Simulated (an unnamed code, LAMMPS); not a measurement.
# Glassy 63GeO2-37Al2O3 (mol %) (112 atoms): a short ab initio trajectory, part 3 of 3

Wanted: a short trajectory of glassy 63GeO2-37Al2O3 (mol %) (112 atoms) with its pair distributions.

unnamed code; Kohn-Sham DFT, PBE, PAW (set soft_2), plane waves.

The cell: 19 Ge, 22 Al and 71 O. The quench rate of 20 K/ps far exceeds what a furnace or splat quench reaches. The starting topology of bonds comes from the classical model. The Brillouin zone is sampled at Γ only, in a cell whose shortest periodic width is 11 Å.

So far, density (g/cm³): step 4 (structure statistics late in the run) 3.52.

### Step 5. Single point at the last frame (continued)

Electrostatic potential energy in the bc plane at fractional x = 0.211, with atoms of Ge and Al and O within 0.2 Å of it. With pseudopotentials it is smooth inside the atoms' cores, unlike the true potential.

Values in eV, 13 rows by 16 columns, each cell a mean:
```
 12  12  12  11  12  12   9   0 -11  -4 -23 -13   8   9  11  12
 11  11  -1 -14   9  11  11  10   8   9  10  11  10  10  11  11
 11  11   3  -8   8  10  11   7  -2  -2   7   8   4   4   8  11
 10  10  10   9   8   9   7   0  -5  -7   0   0 -24 -24   0   9
  7   2   9   9   9   7   2   3  -3  -2   5   0 -22 -22   1   8
-12 -32   2   9   6  -6  -6  -5  -1   1   5   3  -8 -22   2   4
 -8  -2   9   9   6  -6  -7  -5   6   3  -9 -10 -10 -21  -7  -7
 -8   5   9  10   9   5  -5   4   7   4  -7  -8   3   7  -4  -6
  6   8  10  10  10   7  -4   0   4   8   7   7   9   8 -23 -14
  1   5   4   9  10  10   7   1  -3  10  11  11  11   9 -13 -12
-15 -21 -29   5  10  11  11  -9 -31   5  11  10   9   9   0 -22
  1   4   2  10  11  11  10   1 -13   0   8   8   6  -3 -21  -7
 11  11  12  12  11  11   8 -14 -33 -19 -13  -5   4  -5 -18   5
```
Columns run along b (11.4 Å; values clipped at the 3rd and 97th percentile), rows up along c (11.4 Å). Atoms in or near the plane, at fractional coordinates: Ge at (0.53, 0.03), Al at (0.97, 0.45), Al at (0.40, 0.53), Al at (0.55, 0.72), O at (0.51, 0.19), O at (0.82, 0.53), O at (0.92, 0.31), O at (0.08, 0.57), O at (0.89, 0.07), O at (0.67, 0.98), O at (0.13, 0.18).

ELF in the bc plane at fractional x = 0.211, with atoms of Ge and Al and O within 0.2 Å of it. It is the smooth field of the valence electrons, not physical close to the nuclei.

Values, 13 rows by 16 columns, each cell a mean:
```
0.01 0.02 0.14 0.29 0.13 0.10 0.43 0.33 0.16 0.41 0.68 0.74 0.24 0.11 0.30 0.16
0.01 0.20 0.69 0.76 0.54 0.06 0.05 0.08 0.26 0.17 0.30 0.29 0.05 0.01 0.01 0.01
0.02 0.19 0.64 0.71 0.48 0.09 0.11 0.14 0.46 0.33 0.07 0.06 0.14 0.11 0.11 0.15
0.04 0.04 0.13 0.23 0.12 0.37 0.71 0.50 0.04 0.03 0.19 0.18 0.15 0.14 0.24 0.25
0.43 0.59 0.28 0.03 0.04 0.32 0.69 0.37 0.35 0.40 0.15 0.18 0.19 0.22 0.16 0.08
0.76 0.62 0.67 0.09 0.11 0.11 0.09 0.31 0.76 0.75 0.33 0.20 0.62 0.67 0.49 0.24
0.54 0.72 0.47 0.05 0.06 0.11 0.12 0.18 0.44 0.44 0.16 0.23 0.77 0.70 0.62 0.09
0.13 0.14 0.05 0.01 0.13 0.56 0.68 0.35 0.07 0.33 0.52 0.21 0.19 0.21 0.33 0.24
0.39 0.06 0.08 0.02 0.11 0.56 0.69 0.36 0.12 0.35 0.65 0.34 0.06 0.59 0.72 0.75
0.24 0.47 0.66 0.28 0.02 0.06 0.15 0.40 0.53 0.27 0.10 0.05 0.05 0.49 0.68 0.59
0.31 0.70 0.66 0.57 0.04 0.01 0.25 0.75 0.66 0.70 0.12 0.01 0.05 0.15 0.26 0.22
0.20 0.53 0.68 0.36 0.02 0.01 0.11 0.41 0.48 0.31 0.16 0.17 0.22 0.66 0.65 0.53
0.06 0.03 0.04 0.01 0.00 0.11 0.33 0.25 0.04 0.31 0.66 0.65 0.23 0.59 0.75 0.66
```
Columns run along b (11.4 Å), rows up along c (11.4 Å). Atoms in or near the plane, at fractional coordinates: Ge at (0.53, 0.03), Al at (0.97, 0.45), Al at (0.40, 0.53), Al at (0.55, 0.72), O at (0.51, 0.19), O at (0.82, 0.53), O at (0.92, 0.31), O at (0.08, 0.57), O at (0.89, 0.07), O at (0.67, 0.98), O at (0.13, 0.18).

Mean Löwdin charges: Al +1.35, Ge +1.56, O -0.77 e (they miss 0.62 % of the electrons, so they add up to more than the cell's charge). The largest share in the top eV of filled states is O p (97 % of the projected weight), and in the lowest eV of empty states Ge s (36 % of the projected weight).

A closer look about Al34, which has 5 bonded neighbours where the commonest count for Al is 4: 8 atoms, nearest first, numbered in the order of the input, with positions taken from that point.

```
atom      x      y      z  distance (Å)  bonds  Löwdin charge (e)     Fx     Fy  Fz (eV/Å)
Al34   0.00   0.00   0.00          0.00      5               1.31  -0.03  -0.70      -0.54
 O59  -1.45   0.80  -0.45          1.71      2              -0.88   0.04  -0.33       0.23
 O77  -0.25  -1.76  -0.24          1.79      2              -0.81   0.23  -0.43      -0.30
O104  -0.46   0.32   1.80          1.88      3              -0.70   0.52   0.15       0.08
 O83   1.21  -0.10  -1.59          2.00      3              -0.84  -0.46  -0.62      -0.16
O109   1.20   1.78  -0.09          2.15      3              -0.73  -0.62   1.31      -0.46
 O55   2.15   0.11   1.73          2.77      2              -0.76  -0.16  -0.29       0.50
Al32   2.52   0.85  -0.95          2.82      4               1.37   0.37  -0.76       0.64
```

The column of bonds counts only the pairs O-Al within 2.23 Å, O-Ge within 2.27 Å; other neighbours, such as metal atoms beside each other in a compound, aren't counted, and periodic images can show an atom twice.

### Step 6. Summary of results

```
mean temperature, second half                                : 463 K
temperature swing, second half                               : 31.06 K
slope of the conserved energy against time, by least squares : -0.2614 meV/atom/ps
free energy per atom                                         : -1194.4103 eV/atom
pressure                                                     : 0.4134 GPa
r.m.s. force component                                       : 0.8564 eV/Å
gap (highest filled to lowest empty level)             : 1.722 eV
wall time of the 2 DFT runs                                  : 43 min
```

What this shows: Over the second half of 124 fs the temperature averages 463 K, falling from about 506 to 441 K (means over the first and last quarter of that half). The conserved energy stays within 0.11 meV/atom, peak to peak. The mean temperature of 463 K lies well off the 300 K of the input, so the thermostat hasn't yet brought the run to equilibrium. The count of bonds goes from 167 in the first frame to 170 in the last, by one set of cutoffs: 0 pairs passed out of them and 3 came within. The run spans 0.12 ps, too short for its means to be equilibrium values. By these cutoffs 82 % of Al atoms have 4, 95 % of Ge atoms have 4 and 61 % of O atoms have 2 bonded neighbours. 61 % of the oxygens bridge two formers (Ge and Al) and 0 % are non-bridging; 39 % join three.

Between filled and empty levels lie 1.72 eV (at Γ alone); a semilocal functional tends to put such gaps too low. In a disordered cell it changes from sample to sample, and tail or defect levels can set it.

Caveats: The network of bonds at the start is that of the classical potential that made the cell; in DFT 0 of its 167 bonded pairs passed out of the cutoffs and 3 came within them. The stress is far from hydrostatic: its diagonal is 1.9, -1.2, 0.5 GPa, compression counted positive. The pressure of a single frame lacks the kinetic term, about 0.49 GPa here.

Wall times in the study that this comes from, which may hold more runs than are used here (Al22Ge19O71, 112 atoms), on shared hosts:

| program | run | level | k-mesh | cutoff | hardware | wall time |
| --- | --- | --- | --- | --- | --- | --- |
| unnamed code | dynamics of 124 steps | PBE | 1×1×1 | 420 eV | 4 threads of Arm Neoverse N1 | 42 min |
| unnamed code | SCF and DOS | PBE | 1×1×1 | 420 eV | 4 threads of Arm Neoverse N1 | 62 s |

[Logs are printed without paths, hosts, clocks, repeated set-up lines and the standing remarks that a program may print on its own settings, such as how far it seeks lower states.]

[Hosts, paths, dates, database ids (printed as entryN), source tags and the programs' standing remarks are cut or masked in the printed files.]
